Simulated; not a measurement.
**Scatterers in a linear C chain**

Wanted: T(E), conductance and thermopower of the chain with each of a few defects.

Program: an electronic-structure code. Level of theory: DFT PBE, plane waves, PAW; relaxation of a chain's period, in the first sound run; inputs show where later runs differ. Results are calculated unless marked as measured.

### Step 1. The structure

The cell holds 1 atom: 1 C. Cell: a = 7.500 Å, b = 7.500 Å, c = 1.414 Å, α = 90.0°, β = 90.0°, γ = 90.0°. Vacuum lies along a and b. The structure's axis is c.

### Step 2. The relaxed wire

Band widths follow the bond lengths, so the chain is relaxed first. The atoms and the third cell vector are free; the box across stays fixed as vacuum. Moments are seeded so that a magnetic state can form if it lies lower. A Fermi-Dirac smearing is set since the result may be a metal. The pressure printed is a third of the stress's trace over the whole box, vacuum included; only the stress along the axis is relaxed.

File input.yaml:

```yaml
crystal:
  lattice:
    - [7.5, 0.0, 0.0]
    - [0.0, 7.5, 0.0]
    - [0.0, 0.0, 1.4136]
  atoms:
    - { symbol: C, position: [0.5, 0.5, 0.0], spin: 0.3 }
magnetization:
  spin_polarized: true
kpoints:
  mp_grid: { grid: [1, 1, 57] }
scf:
  occupations: { method: fermi_dirac, width: 0.05 }
hamiltonian:
  xc: pbe
relax:
  cell: { fix: [a, b, alpha, beta, gamma] }
  max_steps: 60
```

Run with:

```sh
dft run input.yaml --threads 4 --pin off --max-ram 8192MiB --backend cpu --events-out ev --progress --plain --runs-dir out
```

Numbers of over 12 decimals in the logs are rounded to 6 here.

What it wrote:

```text
Engine: dft, aarch64-unknown-linux-gnu
Pseudopotentials: kind: paw
Pseudopotential: C, paw, valence charge 4, recommended cutoff 420 eV (normal), C.paw
Functional definition: PBE
  parameter kappa = 0.804
  parameter beta = 0.066725
  exchange = pbe_x(kappa = kappa, mu = beta*pi^2/3)
  correlation = pbe_c(beta = beta)
Crystal: 1 atoms, lattice volume = 79.515 Å³
Basis set: ecut = 420 eV, 1581 PW (Γ), exchange–correlation on 108×108×20 points (8 copies of the dense FFT grid, shifted against one another)
Bands: 7, of which v1, the nominal top of the filled ones, is band 2 counted from 1 (1 counted from 0)
Symmetry: 16 space group operations
Space group: P4/mmm (ITA 123), of the structure as read, at distance tolerance 4.3e-5 Å
Magnetic group: BNS 123.339 (UNI 999), of the structure as read, at distance tolerance 4.3e-5 Å
k-points: 29 of 57
Non-local potential: C, projectors of the file, l = 0: 2, l = 1: 2, l = 2: 1
PAW form: soft (Blöchl's): semilocal exchange-correlation on the pseudo side does not see the compensation charge
PAW one-centre angular grid: C, 110 points (default); XC on 64 Gauss nodes
Initial density: superposition of atomic densities (neutral atoms: chi_scale 0, normalization atom)
Starting moments: Σ|m| = 0.3 μB on 1 of 1 site
Initial wavefunctions: pseudopotential atomic-orbital guess
Functional: x = pbe(κ = 0.804, μ = 0.219515), c = pbe(β = 0.066725)
SCF iter   1: F=—  HF=-249.711465 eV  |F-HF|=—  |Δ(HF+E_count)|=         —  Δρ=2.01e-2 (↑1.34e-2 ↓2.01e-2)  dr2=7.48e-1  dr2_m=2.95e-2  M=0.041 μB ∫|m|=0.043 μB  β_m=0.30  ethr=3.10e-3  ⟨swp⟩=6.2  Hψ=3228  notcnv=0
preconditioner: auto → none  [insulator: Δε(μ)=0.434 eV  Ē_g=16.226 eV  σ=0.050 eV  W_gap=0.55  n_scr=8 (ndim 8)  ℏωp=7.2 eV  f_vac=0.680  D(μ)=0.41/eV (n_scr^D=4)  ε∞_Penn≈1.2]
SCF iter   2: F=—  HF=-249.503551 eV  |F-HF|=—  |Δ(HF+E_count)|=   2.08e-1  Δρ=1.22e-2 (↑8.33e-3 ↓1.22e-2)  dr2=2.18e-1  dr2_m=1.57e-2  M=0.036 μB ∫|m|=0.037 μB  β_m=0.30  ethr=3.10e-3  ⟨swp⟩=2.9  Hψ=1193  notcnv=0  defer=30
SCF iter   3: F=—  HF=-249.434977 eV  |F-HF|=—  |Δ(HF+E_count)|=   6.86e-2  Δρ=4.55e-3 (↑4.55e-3 ↓3.76e-3)  dr2=8.30e-3  dr2_m=7.98e-3  M=0.034 μB ∫|m|=0.035 μB  β_m=0.30  ethr=3.10e-3  ⟨swp⟩=2.1  Hψ=727  notcnv=0  defer=30
SCF iter   4: F=—  HF=-249.438199 eV  |F-HF|=—  |Δ(HF+E_count)|=   3.22e-3  Δρ=2.61e-3 (↑2.15e-3 ↓2.61e-3)  dr2=5.02e-4  dr2_m=4.05e-3  M=0.032 μB ∫|m|=0.033 μB  β_m=0.30  ethr=2.07e-4  ⟨swp⟩=2.7  Hψ=694  notcnv=0  defer=43
SCF iter   5: F=—  HF=-249.439758 eV  |F-HF|=—  |Δ(HF+E_count)|=   1.56e-3  Δρ=1.74e-3 (↑1.74e-3 ↓1.72e-3)  dr2=5.59e-6  dr2_m=2.18e-3  M=0.030 μB ∫|m|=0.030 μB  β_m=0.30  ethr=1.26e-5  ⟨swp⟩=2.6  Hψ=577  notcnv=0  defer=43
SCF iter   6: F=—  HF=-249.440697 eV  |F-HF|=—  |Δ(HF+E_count)|=   9.39e-4  Δρ=1.31e-3 (↑1.29e-3 ↓1.31e-3)  dr2=6.82e-7  dr2_m=1.23e-3  M=0.027 μB ∫|m|=0.027 μB  β_m=0.30  ethr=1.40e-7  ⟨swp⟩=2.2  Hψ=710  notcnv=0  defer=42
SCF iter   7: F=—  HF=-249.441223 eV  |F-HF|=—  |Δ(HF+E_count)|=   5.27e-4  Δρ=9.98e-4 (↑9.98e-4 ↓9.97e-4)  dr2=1.62e-9  dr2_m=7.25e-4  M=0.023 μB ∫|m|=0.023 μB  β_m=0.30  ethr=1.70e-8  ⟨swp⟩=2.2  Hψ=511  notcnv=0  defer=42
Mixer restart at iter 7: flushing history
spin-set hold released at iteration 7 (site moments contracting): the magnetisation degrees of freedom join the quasi-Newton model from the next iteration; the mixer history was flushed
SCF iter   8: F=—  HF=-249.441537 eV  |F-HF|=—  |Δ(HF+E_count)|=   3.14e-4  Δρ=7.80e-4 (↑7.80e-4 ↓7.80e-4)  dr2=9.77e-10  dr2_m=4.44e-4  M=0.020 μB ∫|m|=0.020 μB  β_m=0.60  ethr=4.06e-11  ⟨swp⟩=3.6  Hψ=679  notcnv=0  defer=42
SCF iter   9: F=—  HF=-249.442087 eV  |F-HF|=—  |Δ(HF+E_count)|=   5.49e-4  Δρ=1.73e-4 (↑1.73e-4 ↓1.73e-4)  dr2=1.52e-10  dr2_m=2.18e-5  M=0.006 μB ∫|m|=0.006 μB  β_m=0.82  ethr=2.44e-11  ⟨swp⟩=4.2  Hψ=749  notcnv=0  defer=42
SCF iter  10: F=—  HF=-249.442121 eV  |F-HF|=—  |Δ(HF+E_count)|=   3.42e-5  Δρ=3.46e-5 (↑3.45e-5 ↓3.46e-5)  dr2=1.79e-10  dr2_m=8.69e-7  M=0.001 μB ∫|m|=0.001 μB  β_m=0.91  ethr=3.80e-12  ⟨swp⟩=4.6  Hψ=781  notcnv=0  defer=42
SCF iter  11: F=—  HF=-249.442122 eV  |F-HF|=—  |Δ(HF+E_count)|=   1.49e-6  Δρ=3.13e-6 (↑3.13e-6 ↓2.80e-6)  dr2=1.87e-10  dr2_m=6.39e-9  M=-0.000 μB ∫|m|=0.000 μB  β_m=0.96  ethr=3.80e-12  ⟨swp⟩=4.6  Hψ=972  notcnv=0
SCF iter  12: F=—  HF=-249.442122 eV  |F-HF|=—  |Δ(HF+E_count)|=   8.73e-9  Δρ=4.54e-7 (↑4.54e-7 ↓2.68e-7)  dr2=1.49e-10  dr2_m=7.64e-11  M=0.000 μB ∫|m|=0.000 μB  β_m=0.79  ethr=3.80e-12  ⟨swp⟩=3.0  Hψ=799  notcnv=0
SCF iter  13: F=—  HF=-249.442122 eV  |F-HF|=—  |Δ(HF+E_count)|=  5.48e-11  Δρ=1.67e-7 (↑1.63e-7 ↓1.67e-7)  dr2=2.23e-14  dr2_m=1.99e-11  M=0.000 μB ∫|m|=0.000 μB  β_m=0.82  ethr=3.72e-12  ⟨swp⟩=2.0  Hψ=681  notcnv=0
SCF iter  14: F=-249.442122 eV  HF=-249.442122 eV  |F-HF|=1.14e-13  |Δ(HF+E_count)|=  4.10e-11  Δρ=1.78e-8 (↑1.78e-8 ↓1.70e-8)  dr2=6.87e-15  dr2_m=2.18e-13  M=0.000 μB ∫|m|=0.000 μB  ethr=1.00e-12  ⟨swp⟩=2.0  Hψ=677  notcnv=0
WARN: the starting moments were not kept: the SCF closed with an absolute magnetisation of 7.0e-7 μB, where they sum to 0.3 μB in size (1 site). That is at most 0.1 of that sum. Measured as dr2_m measures the in/out step, that magnetisation stands 2.4e-13 eV from none, at or under the dr2_threshold of 1.0e-7 eV: it is no larger than a step whose dr2_m would equal this threshold. The system may hold no moment; this SC [...]
SCF 1 converged in 14 iterations: F = -249.442122 eV  dr2 = 6.87e-15
  greatest PAW one-centre occupation: 0.628 electrons in one spin orbital (limit 2), on the C atom at site 0 (counted from 0), in its partial waves of l = 0
relax step   1: F+E_penalty+E_count = -249.44212248 eV  Δ(F+E_penalty+E_count) = +0.000e0 eV  max|allowed force component| = 0.000e0 eV/Å  Δτ_max = 0.0000 Å  P = -6.616 GPa  Ω = 79.515 Å³  fix = [a, b, alpha, beta, gamma]  reactions: a +0.018, b +0.018 GPa  (14 SCF iters, dr2 threshold 1.00e-7 eV, accepted)
Crystal: 1 atoms, lattice volume = 75.639 Å³
Basis set: ecut = 420 eV, 1501 PW (Γ), exchange–correlation on 108×108×20 points (8 copies of the dense FFT grid, shifted against one another)
Initial density: handed on by an earlier stage of this run
Starting moments: Σ|m| = 0.3 μB on 1 of 1 site; this step starts from the density that it was given
Initial wavefunctions: those handed on with the density
iter 1 solved again at ethr=1.73e-3 eV; its pass at ethr=3.10e-3 eV (dr2=6.93e-2 eV) is discarded
[...]
SCF iter   6: F=-249.958714 eV  HF=-249.958714 eV  |F-HF|=1.22e-8  |Δ(HF+E_count)|=   4.55e-7  Δρ=4.52e-6 (↑4.50e-6 ↓4.52e-6)  dr2=1.76e-9  dr2_m=1.19e-8  M=0.000 μB ∫|m|=0.000 μB  β_m=0.96  ethr=2.14e-10  ⟨swp⟩=4.3  Hψ=956  notcnv=0
iter 7 did not close the SCF: its close was put off for a magnetic moment that had not settled (scf_convergence_deferred on its scf_iter line)
SCF iter   7: F=-249.958714 eV  HF=-249.958714 eV  |F-HF|=1.73e-11  |Δ(HF+E_count)|=   2.41e-8  Δρ=3.48e-7 (↑3.48e-7 ↓3.05e-7)  dr2=7.00e-11  dr2_m=3.65e-11  M=0.000 μB ∫|m|=0.000 μB  β_m=0.93  ethr=4.40e-11  ⟨swp⟩=1.5  Hψ=1160  notcnv=0
SCF iter   8: F=-249.958714 eV  HF=-249.958714 eV  |F-HF|=5.12e-13  |Δ(HF+E_count)|=  5.72e-11  Δρ=3.46e-8 (↑3.46e-8 ↓2.84e-8)  dr2=3.75e-13  dr2_m=4.71e-13  M=0.000 μB ∫|m|=0.000 μB  ethr=1.75e-12  ⟨swp⟩=1.0  Hψ=1104  notcnv=0
the starting moments were not kept: the SCF closed with an absolute magnetisation of 4.9e-7 μB, where they sum to 0.3 μB in size (1 site). That is at most 0.1 of that sum. Measured as dr2_m measures the in/out step, that magnetisation stands 1.4e-13 eV from none, at or under the dr2_threshold of 1.0e-7 eV: it is no larger than a step whose dr2_m would equal this threshold.
SCF 3 converged in 8 iterations: F = -249.958714 eV  dr2 = 3.75e-13
  greatest PAW one-centre occupation: 0.697 electrons in one spin orbital (limit 2), on the C atom at site 0 (counted from 0), in its partial waves of l = 0
relax step   3: F+E_penalty+E_count = -249.95871386 eV  Δ(F+E_penalty+E_count) = -1.302e-1 eV  max|allowed force component| = 0.000e0 eV/Å  Δτ_max = 0.0000 Å  P = +0.530 GPa  Ω = 71.762 Å³  energy of the carried Pulay correction = +2.330e-3 eV  fix = [a, b, alpha, beta, gamma]  reactions: a +0.033, b +0.033 GPa  (8 SCF iters, dr2 threshold 1.00e-7 eV, accepted)
[...]
relax step   4: F+E_penalty+E_count = -249.96041454 eV  Δ(F+E_penalty+E_count) = -1.701e-3 eV  max|allowed force component| = 0.000e0 eV/Å  Δτ_max = 0.0000 Å  P = +0.009 GPa  Ω = 72.160 Å³  energy of the carried Pulay correction = +2.201e-3 eV  fix = [a, b, alpha, beta, gamma]  reactions: a +0.033, b +0.033 GPa  (7 SCF iters, dr2 threshold 1.00e-7 eV, accepted)
[...]
relax step   5: F+E_penalty+E_count = -249.95914738 eV  Δ(F+E_penalty+E_count) = +1.267e-3 eV  max|allowed force component| = 0.000e0 eV/Å  Δτ_max = 0.0000 Å  P = -0.015 GPa  Ω = 72.160 Å³  fix = [a, b, alpha, beta, gamma]  reactions: a +0.013, b +0.013 GPa  stress off target by 7.21e-2 GPa on what of the cell is left free  SCF on the basis re-selected at this cell (its energy is not comparable with the rows above)  (5 SCF iters)
[...]
relax step   6: F+E_penalty+E_count = -249.95915804 eV  Δ(F+E_penalty+E_count) = -1.065e-5 eV  max|allowed force component| = 0.000e0 eV/Å  Δτ_max = 0.0000 Å  P = +0.008 GPa  Ω = 72.141 Å³  energy of the carried Pulay correction = +6.447e-6 eV  fix = [a, b, alpha, beta, gamma]  reactions: a +0.013, b +0.013 GPa  (6 SCF iters, dr2 threshold 1.30e-8 eV, accepted)
iter 1 solved again at ethr=7.34e-8 eV; its pass at ethr=3.10e-3 eV (dr2=2.94e-6 eV) is discarded
SCF iter   1: F=—  HF=-249.959146 eV  |F-HF|=—  |Δ(HF+E_count)|=         —  Δρ=7.31e-7 (↑7.31e-7 ↓7.31e-7)  dr2=1.34e-10  dr2_m=2.74e-13  M=0.000 μB ∫|m|=0.000 μB  β_m=0.30  ethr=7.34e-8  ⟨swp⟩=3.3  Hψ=4434  notcnv=0
eigensolver tolerance schedule: the retry pair's looser diagonalisation over-reported the residual by 21861.63 of it (diagonalisation noise at 1.07 of the residual, at the tolerance the schedule requests for it); recorded, not acted on — ethr = c·dr2/N_el stays at c = 1.0e-1
preconditioner: auto → none  [insulator: Δε(μ)=0.742 eV  Ē_g=19.161 eV  σ=0.050 eV  W_gap=0.75  n_scr=12 (ndim 8)  ℏωp=8.7 eV  f_vac=0.734  D(μ)=0.53/eV (n_scr^D=4)  ε∞_Penn≈1.2]
SCF iter   2: F=—  HF=-249.959146 eV  |F-HF|=—  |Δ(HF+E_count)|=   2.72e-8  Δρ=4.96e-7 (↑4.95e-7 ↓4.96e-7)  dr2=6.30e-11  dr2_m=9.57e-14  M=0.000 μB ∫|m|=0.000 μB  β_m=0.58  ethr=3.36e-12  ⟨swp⟩=3.1  Hψ=625  notcnv=0
SCF iter   3: F=—  HF=-249.959146 eV  |F-HF|=—  |Δ(HF+E_count)|=  2.38e-10  Δρ=1.14e-7 (↑1.07e-7 ↓1.14e-7)  dr2=1.54e-11  dr2_m=5.39e-14  M=0.000 μB ∫|m|=0.000 μB  β_m=0.49  ethr=1.58e-12  ⟨swp⟩=2.3  Hψ=522  notcnv=0
SCF iter   4: F=-249.959146 eV  HF=-249.959146 eV  |F-HF|=1.82e-12  |Δ(HF+E_count)|=  3.33e-12  Δρ=4.51e-8 (↑3.69e-8 ↓4.51e-8)  dr2=3.86e-12  dr2_m=3.41e-14  M=0.000 μB ∫|m|=0.000 μB  ethr=1.00e-12  ⟨swp⟩=4.8  Hψ=1007  notcnv=0
the starting moments were not kept: the SCF closed with an absolute magnetisation of 1.8e-7 μB, where they sum to 0.3 μB in size (1 site). That is at most 0.1 of that sum. Measured as dr2_m measures the in/out step, that magnetisation stands 2.2e-14 eV from none, at or under the dr2_threshold of 1.0e-11 eV: it is no larger than a step whose dr2_m would equal this threshold.
SCF 7 converged in 4 iterations: F = -249.959146 eV  dr2 = 3.86e-12
relax step   7: F+E_penalty+E_count = -249.95914607 eV  Δ(F+E_penalty+E_count) = +1.196e-5 eV  max|allowed force component| = 0.000e0 eV/Å  Δτ_max = 0.0000 Å  P = +0.008 GPa  Ω = 72.141 Å³  fix = [a, b, alpha, beta, gamma]  reactions: a +0.013, b +0.013 GPa  stress off target by 1.21e-3 GPa on what of the cell is left free  SCF on the basis re-selected at this cell (its energy is not comparable with the rows above)  (4 SCF iters)
basis re-selected at this cell: Δ(F+E_penalty+E_count) = +1.196e-5 eV, ΔP = +0.000 GPa vs the last step (what re-selecting the basis moved, of the pressure what is left beyond the Pulay correction that the steps carried, after the strain that the cell walked since its last selection, with what the two solves' SCF thresholds leave and, on support functions, any second-order correction that the steps lacked; it is no measure of the basis error at this ecutwfc). This SCF's stress stands 1.21e-3 GPa from its target on what of the cell is left free (relax.cell.stress_tol is 5.00e-2 GPa) and its largest allowed force component is 0.00e0 eV/Å (relax.f_tol is 1.00e-2 eV/Å): [rest of the remark cut]
SCF converged after 4 iterations
Magnetization: 0.0000 μB (2.0000 up, 2.0000 down)
Absolute magnetization: 0.0000 μB (∫|ρ↑−ρ↓|, with the PAW one-centre terms)
Spin contamination: 0.0000 ħ² per cell (⟨S²⟩ above its minimum at these occupations)
Per-site moments (μB) at R_I (Å): [(6.321165474888179e-8, 0.529038)]
Free energy (F): -249.959146 eV
Harris-Foulkes:  -249.959146 eV  (|F-HF|=1.82e-12)
Internal energy: -249.955200 eV  (E = F + TS)
E sigma→0 (E₀):  -249.957173 eV
Entropy (-TS):   -0.003946 eV (-3.946 meV/atom)
Fermi energy:    -3.929300 eV
--- Per-component energies (eV) ---
  E_band       = -48.247190
  E_kinetic    = 88.451185
  E_local      = -462.316646  (includes V_loc(G=0)·N_el)
  E_nonlocal   = 27.911891
  E_hartree    = 181.071619
  E_xc         = -46.660843
  E_vxc        = -57.552397  (∫ρ·V_xc dr)
  E_paw        = -99.421736  (= ΣΔE_a)
  E_vpaw       = -6.884434  (= ΣTr[D̂ρ^β])
  E_aug_tail   = 0.000008  (compensation charges beyond the density's cutoff)
  E_ewald      = 61.009323
  E_smearing   = -0.003946  (= −TS)
  E_closure    = 0.000000  (closes the sum)
  Σ components = -249.959146   (vs F -249.959146, Δ=0.00e0)
--- Forces (eV/Å), atoms counted from 1 ---
  atom   1  C      0.00000000    -0.00000000     0.00000000
  max |Σ_I F_I| component: 1.10e-29 eV/Å
--- Stress (GPa, compression-positive) ---
        0.013066       0.000000       0.000000
        0.000000       0.013066       0.000000
        0.000000       0.000000      -0.001206
  P = ⅓ Tr σ = 0.0083 GPa (0.083 kbar)
--- Relaxed structure (5 steps of the walk, 5 accepted, 2 SCFs on fresh bases) ---
  F+E_penalty+E_count = -249.95914607 eV   max|allowed force component| = 0.000e0 eV/Å   (the final SCF, on the basis selected at the relaxed cell)
  cell:  # Å, volume = 72.1415 Å³
    - [7.5, 0.0, 0.0]
    - [0.0, 7.5, 0.0]
    - [0.0, 0.0, 1.282516]
  atoms:
    - { symbol: C, position: [0.5, 0.5, 0.0] }
```

The job ended after 7.9 s (4 threads of Arm Neoverse V1, shared host; peak memory 0.3 GiB).

The steps of the relaxation:

| step | energy less that of the first step (eV) | largest force component (eV/Å) | pressure (GPa) | volume (Å³) |
| --- | --- | --- | --- | --- |
| 1 | 0.0000 | 0.0000 | -6.62 | 79.52 |
| 2 | -0.3864 | 0.0000 | -3.76 | 75.64 |
| 3 | -0.5166 | 0.0000 | 0.53 | 71.76 |
| 4 | -0.5183 | 0.0000 | 0.01 | 72.16 |
| 5* | -0.5170 | 0.0000 | -0.02 | 72.16 |
| 6 | -0.5170 | 0.0000 | 0.01 | 72.14 |
| 7* | -0.5170 | 0.0000 | 0.01 | 72.14 |

Relaxation steps marked * repeat the geometry before them on a plane-wave basis chosen anew for their cell, so energy and pressure can jump there.

| cell as run | before | after | change |
| --- | --- | --- | --- |
| c (Å) | 1.414 | 1.283 | -9.3 % |

The relaxed structure:

```cif
data_structure
_symmetry_space_group_name_H-M 'P 1'
_symmetry_Int_Tables_number 1
_cell_length_a 7.5000
_cell_length_b 7.5000
_cell_length_c 1.2825
_cell_angle_alpha 90.000
_cell_angle_beta 90.000
_cell_angle_gamma 90.000
_cell_volume 72.14
loop_
_atom_site_label
_atom_site_type_symbol
_atom_site_fract_x
_atom_site_fract_y
_atom_site_fract_z
_atom_site_occupancy
C1 C 0.50000 0.50000 0.00000 1
```

Numbers from this step:

- energy at zero smearing: -249.9572 eV
- cell length along the wire: 1.283 Å

The cell's length comes to 1.283 Å with no moment.

### Step 3. Bands of the perfect wire

This step: DFT PBE, plane waves, PAW; channels and complex bands of a perfect chain.

At the relaxed period the Bloch states of the perfect chain are found at each energy: those that move forward count the open channels, and those that decay describe how a disturbance dies away inside the wire itself. An energy step of 0.035 eV is under the 0.039 eV that the program asks for its thermal average at 300 K.

File input.yaml:

```yaml
crystal:
  lattice:
    - [7.5, 0.0, 0.0]
    - [0.0, 7.5, 0.0]
    - [0.0, 0.0, 1.2825155507]
  atoms:
    - { symbol: C, position: [0.5, 0.5, 0.0] }
kpoints:
  mp_grid: { grid: [1, 1, 63] }
scf:
  occupations: { method: fermi_dirac, width: 0.05 }
hamiltonian:
  xc: pbe
output:
  transmission:
    e_range: [-2, 2]
    de: 0.035
    kmesh: [1, 1]
    reduced_basis: true
    leads: [[0, 0]]
```

What it wrote:

```text
[...]
Crystal: 1 atoms, lattice volume = 72.141 Å³
Basis set: ecut = 420 eV, 1405 PW (Γ)
Bands: 6, of which v1, the nominal top of the filled ones, is band 2 counted from 1 (1 counted from 0)
Symmetry: 16 space group operations
[...]
k-points: 32 of 63
[...]
SCF iter   1: F=—  HF=-249.958402 eV  |F-HF|=—  |Δ(HF+E_count)|=         —  Δρ=3.15e-3  dr2=2.75e-3  ethr=1.77e-3  ⟨swp⟩=5.6  Hψ=1640  notcnv=0
[...]
SCF iter   6: F=-249.959571 eV  HF=-249.959571 eV  |F-HF|=7.53e-12  |Δ(HF+E_count)|=   2.72e-9  Δρ=1.62e-7  dr2=2.01e-11  ethr=7.36e-12  ⟨swp⟩=2.9  Hψ=792  notcnv=0
SCF 1 converged in 6 iterations: F = -249.959571 eV  dr2 = 2.01e-11
[...]
transmission: 2 of 12 steps passed
transmission: 4 of 12 steps passed
[...]
transmission: 12 of 12 steps passed
SCF converged after 6 iterations
Free energy (F): -249.959571 eV
[...]
Internal energy: -249.956000 eV  (E = F + TS)
E sigma→0 (E₀):  -249.957786 eV
Entropy (-TS):   -0.003571 eV (-3.571 meV/atom)
Fermi energy:    -3.691265 eV
[...]
--- Band table (eV; the first three rows and the last of 32) ---
[...]
--- Transmission ---
  basis      : 497 plane waves across, 2 finite elements along
  points     : 1, standing for a mesh of 1 x 1
  filling    : by the input's occupations and mesh, since the crystals that have channels conduct as metals do. If one of these is a semiconductor, that mesh has misplaced its level
  energies   : 115 from -2.000000 to 1.990000 eV about the Fermi level, 0.035000 eV apart; the leads are filled to 0.000000 eV, and channels, transmission and decay are at -0.005000 eV
  crystal 0  : C1, at the sites [0, 0], period 1.2825 Å: whole cells are its period
    offset         : up to 0.0000 Å between an atom of the period and one for which it stands
    filled         : 112.3 meV over the level at which it is neutral
    channels       : 2.000000e0 a spin
    conductance    : 2.7549e14 S/m² at 300 K; may be off by some 0.0 % by where its bands' edges are placed, 0.0 % from the distance to neutral
```

Wall time 3.8 s (4 threads); peak memory 0.34 GiB.

This step gave:

| Quantity | Value |
| --- | --- |
| energy at zero smearing | -249.9578 eV |
| channels at the energy nearest the Fermi level, one spin | 2 |
| conductance of the lead as this run defines it | 2.000 G₀ |
| band gap | 0 eV |

The open channels of the lead, one spin stays at 2 for energy from -2 to 1.99 eV.

The slowest values at each energy, most degenerate partners merged, listed up to 1.5 1/Å. Im kz of the slowest decaying states against energy, zero at the Fermi level:

| energy (eV) | decay 1 (Å⁻¹) | decay 2 (Å⁻¹) | decay 3 (Å⁻¹) | decay 4 (Å⁻¹) |
| --- | --- | --- | --- | --- |
| -2.0000 | 0.866 | 1.27 | 1.47 | - |
| -1.7550 | 0.868 | 1.24 | 1.44 | 1.49 |
| -1.5100 | 0.869 | 1.22 | 1.42 | 1.47 |
| -1.2650 | 0.870 | 1.19 | 1.40 | 1.45 |
| -0.9850 | 0.870 | 1.16 | 1.37 | 1.42 |
| -0.7400 | 0.869 | 1.13 | 1.35 | 1.40 |
| -0.4950 | 0.867 | 1.10 | 1.32 | 1.38 |
| -0.2500 | 0.865 | 1.07 | 1.30 | 1.35 |
| -0.0050 | 0.863 | 1.04 | 1.27 | 1.33 |
| 0.2400 | 0.860 | 1.00 | 1.25 | 1.30 |
| 0.4850 | 0.856 | 0.970 | 1.22 | 1.28 |
| 0.7650 | 0.851 | 0.930 | 1.19 | 1.25 |
| 1.0100 | 0.846 | 0.894 | 1.17 | 1.22 |
| 1.2550 | 0.840 | 0.856 | 1.14 | 1.20 |
| 1.5000 | 0.817 | 0.833 | 1.11 | 1.17 |
| 1.7450 | 0.775 | 0.826 | 1.08 | 1.14 |

By hand: the program gives 2.7549 × 10^14 S/m² over the cell's cross-section of 56.25 Å² = 5.625 × 10^-19 m², so one cell conducts 1.550 × 10^-4 S. Divided by G0 = 2e²/h = 7.748 × 10^-5 S this is 2.00 G0, a resistance of 6.45 kΩ.

At the computed energy nearest the Fermi level there are 2 channels a spin, and the thermal average gives 2.00 G₀.

(Part 1 of 5 ends here.)

[Logs are printed without paths, hosts, clocks, repeated set-up lines and the standing remarks that a program may print on its own settings, such as how far it seeks lower states.]

[Hosts, paths, dates, database ids (printed as entryN), source tags and the programs' standing remarks are cut or masked in the printed files.]
